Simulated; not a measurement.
# Br on Zr(0001): change of the work function

Aim: the work function of Zr(0001) at several coverages of Br (fcc site), and the dipole that each adsorbate carries.

Main program and level: unnamed code; plane-wave DFT, RPBE, built-in PAW, in the first sound run; inputs show where later runs differ.

**1. Set-up**

The cell holds 4 atoms: 4 Zr. Cell: a = 3.230 Å, b = 3.230 Å, c = 25.718 Å, α = 90.0°, β = 90.0°, γ = 60.0°. Vacuum lies along c.

**2. The clean slab**

The bare slab comes first, as the zero from which every change is counted. The two lowest layers are held at bulk places and the upper ones relax. The dipole correction removes the false field that a one-sided slab makes across the periodic vacuum, so each face gets a flat vacuum level of its own.

Contents of input.yaml:

```yaml
crystal:
  lattice:
    - [3.23, 0.0, 0.0]
    - [1.615, 2.7972620542, 0.0]
    - [0.0, 0.0, 25.718085]
  atoms:
    - { symbol: Zr, position: [0.6666666667, 0.6666666667, 0.3499482951] }
    - { symbol: Zr, position: [0.0, 0.0, 0.449982765] }
    - { symbol: Zr, position: [0.6666666667, 0.6666666667, 0.550017235] }
    - { symbol: Zr, position: [0.0, 0.0, 0.6500517049] }
kpoints:
  mp_grid: { grid: [11, 11, 1] }
hamiltonian:
  xc: rpbe
scf:
  occupations: { method: fermi_dirac, width: 0.1 }
  convergence: { dr2_threshold: 1.0e-08 }
efield:
  axis: 3
  dipole_correction: true
  ramp_position: 0.97
  ramp_width: 0.06
relax:
  f_tol: 0.02
  max_steps: 60
  constraints: [{ sites: [0, 1] }]
output:
  write_potential: true
  write_density: true
  volumetric_format: npy
```

Started as:

```console
dft run input.yaml --threads 4 --pin off --max-ram 12288MiB --backend cpu --events-out ev --progress --plain --runs-dir out
```

Numbers of over 12 decimals in the logs are rounded to 6 here.

What it wrote:

```text
Engine: dft, aarch64-unknown-linux-gnu
Pseudopotentials: kind: paw
Pseudopotential: Zr, paw, valence charge 12, recommended cutoff 420 eV (normal), Zr.paw
Functional definition: RPBE
  parameter kappa = 0.804
  parameter beta = 0.066725
  exchange = rpbe_x(kappa = kappa, mu = beta*pi^2/3)
  correlation = pbe_c(beta = beta)
Crystal: 4 atoms, lattice volume = 232.367 Å³
Basis set: ecut = 420 eV, 4609 PW (Γ), exchange–correlation on 48×48×360 points (8 copies of the dense FFT grid, shifted against one another)
Bands: 29, of which v1, the nominal top of the filled ones, is band 24 counted from 1 (23 counted from 0)
Symmetry: 6 space group operations
k-points: 16 of 121 (time reversal used)
Non-local potential: Zr, projectors of the file, l = 0: 3, l = 1: 2, l = 2: 2, l = 3: 2
PAW form: soft (Blöchl's): semilocal exchange-correlation on the pseudo side does not see the compensation charge
PAW frozen core: Zr, regenerated for the run's functional, and the local potential with it (the file was generated under x = pbe(κ = 0.804, μ = 0.219515), c = pbe(β = 0.066725))
PAW one-centre angular grid: Zr, 590 points (default); XC on 64 Gauss nodes
Initial density: superposition of atomic densities (neutral atoms: chi_scale 0, normalization atom), corrected by the library's trained network
Initial wavefunctions: pseudopotential atomic-orbital guess
Functional: x = rpbe, c = pbe(β = 0.066725)
SCF iter   1: F=—  HF=-16760.999379 eV  |F-HF|=—  |Δ(HF+E_count)|=         —  Δρ=4.55e-3  dr2=5.64e-1  ethr=1.77e-3  p=-0.000 e·Å  D=-3.08e-14 V/Å  ΔV_dip=0.00 eV  dr2_dipole=1.49e-6  V_vac-E_F(+/−)=4.05/4.05 eV  ⟨swp⟩=5.8  Hψ=4528  notcnv=0
efield: sawtooth ramp at fractional position 0.9700 (set: `efield.ramp_position`, or a place that a band, a saddle search or an elastic batch's reference lends), width 0.0600; the density the first Hamiltonian is built on has a dipole p = -0.000 e·Å; the dipole correction subtracts the counter field D = -3.08e-14 V/Å, which shifts the + side's vacuum level by +0.00 eV against the − side's; the planar-averaged density in the ramp window peaks in size at 2.6e-5 e/Å³
automatic band count: the SCF goes on with 34 bands, as 29 were too few: the levels above may hold too much charge
preconditioner: auto → LDOS  [metal: Δε(μ)=0.016 eV  Ē_g=3.169 eV  σ=0.100 eV  W_gap=0.04  n_scr=16 (ndim 8)  ℏωp=9.7 eV  f_vac=0.521  D(μ)=7.09/eV (n_scr^D=48)  β→1.0]
SCF iter   2: F=—  HF=-16760.990351 eV  |F-HF|=—  |Δ(HF+E_count)|=   9.03e-3  Δρ=1.13e-3  dr2=1.22e-2  ethr=1.17e-3  p=0.000 e·Å  D=1.94e-5 V/Å  ΔV_dip=-0.00 eV  dr2_dipole=7.78e-7  V_vac-E_F(+/−)=4.06/4.06 eV  ⟨swp⟩=1.9  Hψ=703  notcnv=0
SCF iter   3: F=—  HF=-16760.990816 eV  |F-HF|=—  |Δ(HF+E_count)|=   4.65e-4  Δρ=3.98e-4  dr2=2.25e-3  ethr=2.55e-5  p=0.000 e·Å  D=5.42e-6 V/Å  ΔV_dip=-0.00 eV  dr2_dipole=5.05e-8  V_vac-E_F(+/−)=4.07/4.07 eV  ⟨swp⟩=2.1  Hψ=683  notcnv=0
SCF iter   4: F=—  HF=-16760.990915 eV  |F-HF|=—  |Δ(HF+E_count)|=   9.93e-5  Δρ=1.47e-4  dr2=8.68e-5  ethr=4.68e-6  p=0.000 e·Å  D=1.66e-6 V/Å  ΔV_dip=-0.00 eV  dr2_dipole=2.10e-9  V_vac-E_F(+/−)=4.06/4.06 eV  ⟨swp⟩=1.8  Hψ=662  notcnv=0
SCF iter   5: F=—  HF=-16760.990920 eV  |F-HF|=—  |Δ(HF+E_count)|=   4.99e-6  Δρ=5.53e-5  dr2=1.08e-5  ethr=1.81e-7  p=0.000 e·Å  D=1.34e-6 V/Å  ΔV_dip=-0.00 eV  dr2_dipole=8.09e-10  V_vac-E_F(+/−)=4.06/4.06 eV  ⟨swp⟩=2.4  Hψ=951  notcnv=0
SCF iter   6: F=—  HF=-16760.990923 eV  |F-HF|=—  |Δ(HF+E_count)|=   2.69e-6  Δρ=1.92e-5  dr2=1.46e-6  ethr=2.25e-8  p=0.000 e·Å  D=6.63e-7 V/Å  ΔV_dip=-0.00 eV  dr2_dipole=9.11e-12  V_vac-E_F(+/−)=4.06/4.06 eV  ⟨swp⟩=2.3  Hψ=877  notcnv=0
SCF iter   7: F=—  HF=-16760.990798 eV  |F-HF|=—  |Δ(HF+E_count)|=   1.25e-4  Δρ=6.95e-6  dr2=2.72e-7  ethr=3.03e-9  p=0.000 e·Å  D=3.15e-7 V/Å  ΔV_dip=-0.00 eV  dr2_dipole=2.49e-12  V_vac-E_F(+/−)=4.06/4.06 eV  ⟨swp⟩=2.0  Hψ=762  notcnv=0
SCF iter   8: F=—  HF=-16760.990798 eV  |F-HF|=—  |Δ(HF+E_count)|=   1.37e-7  Δρ=2.02e-6  dr2=3.29e-8  ethr=5.67e-10  p=0.000 e·Å  D=1.54e-7 V/Å  ΔV_dip=-0.00 eV  dr2_dipole=2.42e-12  V_vac-E_F(+/−)=4.06/4.06 eV  ⟨swp⟩=2.0  Hψ=750  notcnv=0
SCF iter   9: F=-16760.990798 eV  HF=-16760.990798 eV  |F-HF|=2.18e-9  |Δ(HF+E_count)|=   3.77e-8  Δρ=5.19e-7  dr2=1.62e-9  ethr=2.08e-11  p=0.000 e·Å  D=3.51e-8 V/Å  ΔV_dip=-0.00 eV  dr2_dipole=4.80e-14  V_vac-E_F(+/−)=4.06/4.06 eV  ⟨swp⟩=9.1  Hψ=3340  notcnv=0
SCF 1 converged in 9 iterations: F = -16760.990798 eV  dr2 = 1.62e-9
  greatest PAW one-centre occupation: 0.996 electrons in one spin orbital (limit 2), on the Zr atom at site 0 (counted from 0), in its partial waves of l = 0
relax step   1: F+E_penalty+E_count = -16760.99079806 eV  Δ(F+E_penalty+E_count) = +0.000e0 eV  max|allowed force component| = 6.179e-1 eV/Å  Δτ_max = 0.0000 Å  (9 SCF iters, accepted)
Bands: 34, of which v1, the nominal top of the filled ones, is band 24 counted from 1 (23 counted from 0)
Initial density: handed on by an earlier stage of this run
Initial wavefunctions: those handed on with the density
SCF iter   1: F=—  HF=-16761.158055 eV  |F-HF|=—  |Δ(HF+E_count)|=         —  Δρ=1.01e-2  dr2=5.57e0  ethr=3.10e-3  p=0.000 e·Å  D=1.83e-8 V/Å  ΔV_dip=-0.00 eV  dr2_dipole=1.11e0  V_vac-E_F(+/−)=4.04/4.04 eV  ⟨swp⟩=4.2  Hψ=1479  notcnv=1
efield: sawtooth ramp at fractional position 0.9700 (set: `efield.ramp_position`, or a place that a band, a saddle search or an elastic batch's reference lends), width 0.0600; the density the first Hamiltonian is built on has a dipole p = 0.000 e·Å; the dipole correction subtracts the counter field D = 1.83e-8 V/Å, which shifts the + side's vacuum level by -0.00 eV against the − side's; the planar-averaged density in the ramp window peaks in size at 6.9e-7 e/Å³
preconditioner: auto → LDOS  [metal: Δε(μ)=0.015 eV  Ē_g=3.180 eV  σ=0.100 eV  W_gap=0.04  n_scr=16 (ndim 8)  ℏωp=9.7 eV  f_vac=0.519  D(μ)=6.47/eV (n_scr^D=18)  β→1.0]
SCF iter   2: F=—  HF=-16761.029902 eV  |F-HF|=—  |Δ(HF+E_count)|=   1.28e-1  Δρ=3.51e-3  dr2=2.21e-1  ethr=3.10e-3  p=0.000 e·Å  D=1.39e-4 V/Å  ΔV_dip=-0.00 eV  dr2_dipole=7.67e-4  V_vac-E_F(+/−)=4.08/4.08 eV  ⟨swp⟩=2.0  Hψ=760  notcnv=0
SCF iter   3: F=—  HF=-16761.024540 eV  |F-HF|=—  |Δ(HF+E_count)|=   5.36e-3  Δρ=1.32e-3  dr2=1.38e-2  ethr=4.60e-4  p=-0.000 e·Å  D=-9.96e-5 V/Å  ΔV_dip=0.00 eV  dr2_dipole=2.90e-4  V_vac-E_F(+/−)=4.07/4.07 eV  ⟨swp⟩=2.0  Hψ=818  notcnv=0
[...]
SCF iter   3: F=—  HF=-16761.029981 eV  |F-HF|=—  |Δ(HF+E_count)|=   8.64e-5  Δρ=5.48e-4  dr2=2.55e-3  ethr=1.48e-5  p=0.001 e·Å  D=7.35e-4 V/Å  ΔV_dip=-0.02 eV  dr2_dipole=9.11e-6  V_vac-E_F(+/−)=4.03/4.05 eV  ⟨swp⟩=2.0  Hψ=920  notcnv=0
SCF iter   4: F=—  HF=-16761.029526 eV  |F-HF|=—  |Δ(HF+E_count)|=   4.56e-4  Δρ=9.71e-5  dr2=4.27e-5  ethr=5.32e-6  p=0.001 e·Å  D=4.39e-4 V/Å  ΔV_dip=-0.01 eV  dr2_dipole=8.40e-10  V_vac-E_F(+/−)=4.04/4.05 eV  ⟨swp⟩=2.1  Hψ=747  notcnv=0
SCF iter   5: F=—  HF=-16761.029522 eV  |F-HF|=—  |Δ(HF+E_count)|=   3.58e-6  Δρ=2.83e-5  dr2=6.24e-6  ethr=8.90e-8  p=0.000 e·Å  D=2.62e-4 V/Å  ΔV_dip=-0.01 eV  dr2_dipole=2.80e-7  V_vac-E_F(+/−)=4.05/4.05 eV  ⟨swp⟩=2.1  Hψ=721  notcnv=0
SCF iter   6: F=—  HF=-16761.029391 eV  |F-HF|=—  |Δ(HF+E_count)|=   1.31e-4  Δρ=8.44e-6  dr2=5.23e-7  ethr=1.30e-8  p=0.000 e·Å  D=2.21e-4 V/Å  ΔV_dip=-0.01 eV  dr2_dipole=5.37e-9  V_vac-E_F(+/−)=4.05/4.05 eV  ⟨swp⟩=2.1  Hψ=768  notcnv=0
SCF iter   7: F=—  HF=-16761.029391 eV  |F-HF|=—  |Δ(HF+E_count)|=   2.59e-7  Δρ=2.98e-6  dr2=9.57e-8  ethr=1.09e-9  p=0.000 e·Å  D=1.95e-4 V/Å  ΔV_dip=-0.01 eV  dr2_dipole=3.79e-8  V_vac-E_F(+/−)=4.05/4.05 eV  ⟨swp⟩=2.4  Hψ=875  notcnv=0
SCF iter   8: F=—  HF=-16761.029391 eV  |F-HF|=—  |Δ(HF+E_count)|=   1.58e-8  Δρ=1.05e-6  dr2=1.16e-8  ethr=1.99e-10  p=0.000 e·Å  D=1.92e-4 V/Å  ΔV_dip=-0.00 eV  dr2_dipole=3.21e-9  V_vac-E_F(+/−)=4.05/4.05 eV  ⟨swp⟩=2.4  Hψ=811  notcnv=0
SCF iter   9: F=-16761.029391 eV  HF=-16761.029391 eV  |F-HF|=1.46e-11  |Δ(HF+E_count)|=   8.45e-9  Δρ=3.06e-7  dr2=8.20e-10  ethr=2.08e-11  p=0.000 e·Å  D=1.90e-4 V/Å  ΔV_dip=-0.00 eV  dr2_dipole=4.91e-11  V_vac-E_F(+/−)=4.05/4.05 eV  ⟨swp⟩=8.9  Hψ=3225  notcnv=0
SCF 3 converged in 9 iterations: F = -16761.029391 eV  dr2 = 8.20e-10
relax step   3: F+E_penalty+E_count = -16761.02939114 eV  Δ(F+E_penalty+E_count) = -7.396e-3 eV  max|allowed force component| = 3.987e-2 eV/Å  Δτ_max = 0.0518 Å  (9 SCF iters, accepted)
SCF iter   1: F=—  HF=-16761.029905 eV  |F-HF|=—  |Δ(HF+E_count)|=         —  Δρ=3.70e-4  dr2=3.98e-3  ethr=2.23e-4  p=0.000 e·Å  D=1.90e-4 V/Å  ΔV_dip=-0.00 eV  dr2_dipole=2.90e-4  V_vac-E_F(+/−)=4.05/4.05 eV  ⟨swp⟩=1.9  Hψ=838  notcnv=0
efield: sawtooth ramp at fractional position 0.9700 (set: `efield.ramp_position`, or a place that a band, a saddle search or an elastic batch's reference lends), width 0.0600; the density the first Hamiltonian is built on has a dipole p = 0.000 e·Å; the dipole correction subtracts the counter field D = 1.90e-4 V/Å, which shifts the + side's vacuum level by -0.00 eV against the − side's; the planar-averaged density in the ramp window peaks in size at 4.7e-7 e/Å³
preconditioner: auto → LDOS  [metal: Δε(μ)=0.073 eV  Ē_g=3.173 eV  σ=0.100 eV  W_gap=0.18  n_scr=16 (ndim 8)  ℏωp=9.7 eV  f_vac=0.519  D(μ)=6.70/eV (n_scr^D=36)  β→1.0]
SCF iter   2: F=—  HF=-16761.029766 eV  |F-HF|=—  |Δ(HF+E_count)|=   1.39e-4  Δρ=1.76e-4  dr2=5.56e-4  ethr=8.28e-6  p=0.001 e·Å  D=5.99e-4 V/Å  ΔV_dip=-0.02 eV  dr2_dipole=2.60e-6  V_vac-E_F(+/−)=4.04/4.05 eV  ⟨swp⟩=1.0  Hψ=672  notcnv=0
SCF iter   3: F=—  HF=-16761.029741 eV  |F-HF|=—  |Δ(HF+E_count)|=   2.46e-5  Δρ=5.73e-5  dr2=2.92e-5  ethr=1.16e-6  p=0.001 e·Å  D=3.92e-4 V/Å  ΔV_dip=-0.01 eV  dr2_dipole=2.19e-6  V_vac-E_F(+/−)=4.04/4.05 eV  ⟨swp⟩=2.1  Hψ=720  notcnv=0
SCF iter   4: F=—  HF=-16761.029727 eV  |F-HF|=—  |Δ(HF+E_count)|=   1.37e-5  Δρ=1.71e-5  dr2=1.61e-6  ethr=6.09e-8  p=0.000 e·Å  D=3.70e-4 V/Å  ΔV_dip=-0.01 eV  dr2_dipole=2.92e-10  V_vac-E_F(+/−)=4.04/4.05 eV  ⟨swp⟩=2.0  Hψ=877  notcnv=0
SCF iter   5: F=—  HF=-16761.029597 eV  |F-HF|=—  |Δ(HF+E_count)|=   1.31e-4  Δρ=5.42e-6  dr2=2.19e-7  ethr=3.34e-9  p=0.000 e·Å  D=3.25e-4 V/Å  ΔV_dip=-0.01 eV  dr2_dipole=2.06e-9  V_vac-E_F(+/−)=4.05/4.05 eV  ⟨swp⟩=2.4  Hψ=823  notcnv=0
SCF iter   6: F=—  HF=-16761.029597 eV  |F-HF|=—  |Δ(HF+E_count)|=   9.65e-8  Δρ=2.03e-6  dr2=4.37e-8  ethr=4.56e-10  p=0.000 e·Å  D=2.88e-4 V/Å  ΔV_dip=-0.01 eV  dr2_dipole=2.22e-10  V_vac-E_F(+/−)=4.05/4.05 eV  ⟨swp⟩=2.1  Hψ=719  notcnv=0
SCF iter   7: F=-16761.029597 eV  HF=-16761.029597 eV  |F-HF|=7.31e-10  |Δ(HF+E_count)|=   3.71e-9  Δρ=9.45e-7  dr2=6.76e-9  ethr=2.08e-11  p=0.000 e·Å  D=2.70e-4 V/Å  ΔV_dip=-0.01 eV  dr2_dipole=7.67e-10  V_vac-E_F(+/−)=4.05/4.05 eV  ⟨swp⟩=9.1  Hψ=3452  notcnv=0
SCF 4 converged in 7 iterations: F = -16761.029597 eV  dr2 = 6.76e-9
relax step   4: F+E_penalty+E_count = -16761.02959663 eV  Δ(F+E_penalty+E_count) = -2.055e-4 eV  max|allowed force component| = 6.276e-3 eV/Å  Δτ_max = 0.0091 Å  (7 SCF iters, accepted)
NSCF: frozen V_eff on 16 k-points
the band table was solved once a step of the walk had ended and its energy, with any forces and stress, was formed, with the checks that follow a solve (2473 applications of the Hamiltonian). They found nothing against the state; the energy, forces and stress were not computed again (output.eigenvalues in the input reference)
WARN: The input density's exchange-correlation potential varies sharply where the density is thin. Do not read a vacuum level from v_tot or v_xc, or from such a field of the output density. On a cell that repeats whose density bears no net charge and no dipole along the vacuum's axis use v_es (v_loc + v_h of the components); under efield.dipole_correction with no amplitude use v_es + v_field, which holds any external [...]
SCF converged after 7 iterations
Free energy (F): -16761.029597 eV
Harris-Foulkes:  -16761.029597 eV  (|F-HF|=7.31e-10)
Internal energy: -16760.810029 eV  (E = F + TS)
E sigma→0 (E₀):  -16760.919813 eV
Entropy (-TS):   -0.219568 eV (-54.892 meV/atom)
Fermi energy:    3.332110 eV
Dipole field:    D = 0.000236 V/Å  (p = 0.000302 e·Å, saw-weighted, corrected)
Work function:   Φ+ = 4.0481 eV   Φ− = 4.0542 eV
Levels:          The Fermi level and band energies are counted from a zero that moves with the ramp; work functions are not
--- Per-component energies (eV) ---
  E_band       = -899.737384
  E_kinetic    = 1325.286932
  E_local      = -38626.612623  (includes V_loc(G=0)·N_el)
  E_nonlocal   = 319.964236
  E_hartree    = 18579.599105
  E_xc         = -643.903804
  E_vxc        = -758.294407  (∫ρ·V_xc dr)
  E_paw        = -11842.565558  (= ΣΔE_a)
  E_vpaw       = -319.283798  (= ΣTr[D̂ρ^β])
  E_aug_tail   = 0.000099  (compensation charges beyond the density's cutoff)
  E_efield     = 0.000000  (sawtooth field / dipole correction)
  E_vefield    = -0.000504  (∫n·V_field dr)
  E_ewald      = 14127.732093
  E_core_change = -0.310509  (= ΣΔE_core)
  E_smearing   = -0.219568  (= −TS)
  E_closure    = -0.000000  (closes the sum)
  Σ components = -16761.029597   (vs F -16761.029597, Δ=0.00e0)
--- Forces (eV/Å), atoms counted from 1 ---
  atom   1  Zr     0.00000000    -0.00000000     0.34533875
  atom   2  Zr    -0.00000000     0.00000000    -0.33987936
  atom   3  Zr    -0.00000000    -0.00000000     0.00082667
  atom   4  Zr     0.00000000     0.00000000    -0.00627605
  max |Σ_I F_I| component: 1.00e-5 eV/Å
--- Band table (eV; the first three rows and the last of 16) ---
  k-point 0: bands = [... 20 lower, 3.0763, 3.4103, 3.8717, 3.9097, 4.1464, 4.1464, 4.2278, 4.2278, ... 6 higher]
  k-point 1: bands = [... 20 lower, 2.9625, 3.3738, 3.6402, 3.7034, 3.9524, 4.0525, 4.2863, 4.3215, ... 6 higher]
  k-point 2: bands = [... 20 lower, 2.6131, 2.9670, 3.1117, 3.4021, 3.5453, 3.7419, 4.1261, 4.3289, ... 6 higher]
  k-point 15: bands = [... 20 lower, 2.1639, 2.5674, 2.6814, 3.1667, 3.2697, 3.5962, 3.5972, 3.7030, ... 6 higher]
--- Relaxed structure (4 steps of the walk, 4 accepted, 0 SCFs on fresh bases) ---
  F+E_penalty+E_count = -16761.02959663 eV   max|allowed force component| = 6.276e-3 eV/Å
  atoms:
    - { symbol: Zr, position: [0.666667, 0.666667, 0.3499482951] }
    - { symbol: Zr, position: [0.0, 0.0, 0.449982765] }
    - { symbol: Zr, position: [0.666667, 0.666667, 0.555488] }
    - { symbol: Zr, position: [1.4698471823853998e-18, 4.95882858697838e-19, 0.651509] }
```

Elapsed: 9.8 s, on 4 threads of Arm Neoverse V2, shared host; peak memory 0.56 GiB.

The steps of the relaxation:

```
step  energy less that of the first step (eV)  largest force component (eV/Å)
   1                                   0.0000                          0.6179
   2                                  -0.0312                          0.3047
   3                                  -0.0386                          0.0399
   4                                  -0.0388                          0.0063
```

The run keeps the 6 symmetry operations that it works with, so distortions that break them were not tested.

The atoms that moved most (Å):

```
atom     dx     dy     dz  length
 Zr3  0.000  0.000  0.141   0.141
 Zr4  0.000  0.000  0.037   0.037
```

Final coordinates:

```cif
data_structure
_symmetry_space_group_name_H-M 'P 1'
_symmetry_Int_Tables_number 1
_cell_length_a 3.2300
_cell_length_b 3.2300
_cell_length_c 25.7181
_cell_angle_alpha 90.000
_cell_angle_beta 90.000
_cell_angle_gamma 60.000
_cell_volume 232.37
loop_
_atom_site_label
_atom_site_type_symbol
_atom_site_fract_x
_atom_site_fract_y
_atom_site_fract_z
_atom_site_occupancy
Zr1 Zr 0.66667 0.66667 0.34995 1
Zr2 Zr 0.00000 0.00000 0.44998 1
Zr3 Zr 0.66667 0.66667 0.55549 1
Zr4 Zr 0.00000 0.00000 0.65151 1
```

Numbers from this step:

- energy at zero smearing: -16760.9198 eV
- work function, upper face: 4.048 eV
- dipole along the normal: 3.02e-4 e·Å

Running mean over 2.573 Å of the planar mean; the ramp of the sawtooth is left out. Table of electron's electrostatic potential energy less the Fermi level by z:

```
z (Å)  electron's electrostatic potential energy less the Fermi level (eV)
  3.5                                                                 4.05
  4.0                                                                 4.05
  4.5                                                                 4.04
  5.0                                                                 4.02
  5.5                                                                 3.96
  6.0                                                                 3.79
  6.5                                                                 3.31
  7.0                                                                 2.04
  7.5                                                                -1.10
  8.0                                                                -5.22
  8.5                                                                -7.81
  9.0                                                                -8.52
  9.5                                                                -8.49
 10.0                                                                -8.39
 10.5                                                                -8.35
 11.0                                                                -8.37
 11.5                                                                -8.35
 12.0                                                                -8.17
 12.5                                                                -7.63
 13.0                                                                -7.35
 13.5                                                                -7.78
 14.0                                                                -8.25
 14.5                                                                -8.50
 15.0                                                                -8.88
 15.5                                                                -9.17
 16.0                                                                -8.99
 16.5                                                                -8.70
 17.0                                                                -8.35
 17.5                                                                -6.83
 18.0                                                                -3.25
 18.5                                                                0.664
 19.0                                                                 2.81
 19.5                                                                 3.60
 20.0                                                                 3.89
 20.5                                                                 3.99
 21.0                                                                 4.03
 21.5                                                                 4.04
 22.0                                                                 4.05
 22.5                                                                 4.05
```

The relaxation took 4 steps and lowered the energy by 0.039 eV; the largest force on the free atoms ends at 0.0063 eV/Å.

The work function of the upper face is 4.05 eV.

(Part 1 of 6 ends here.)

[Logs are printed without paths, hosts, clocks, repeated set-up lines and the standing remarks that a program may print on its own settings, such as how far it seeks lower states.]

[Hosts, paths, dates, database ids (printed as entryN), source tags and the programs' standing remarks are cut or masked in the printed files.]

[Maps of the electrostatic potential energy from the program leave out the sawtooth potential of an applied field or a dipole correction, so their vacuum need not be flat; planar profiles and work functions include it.]
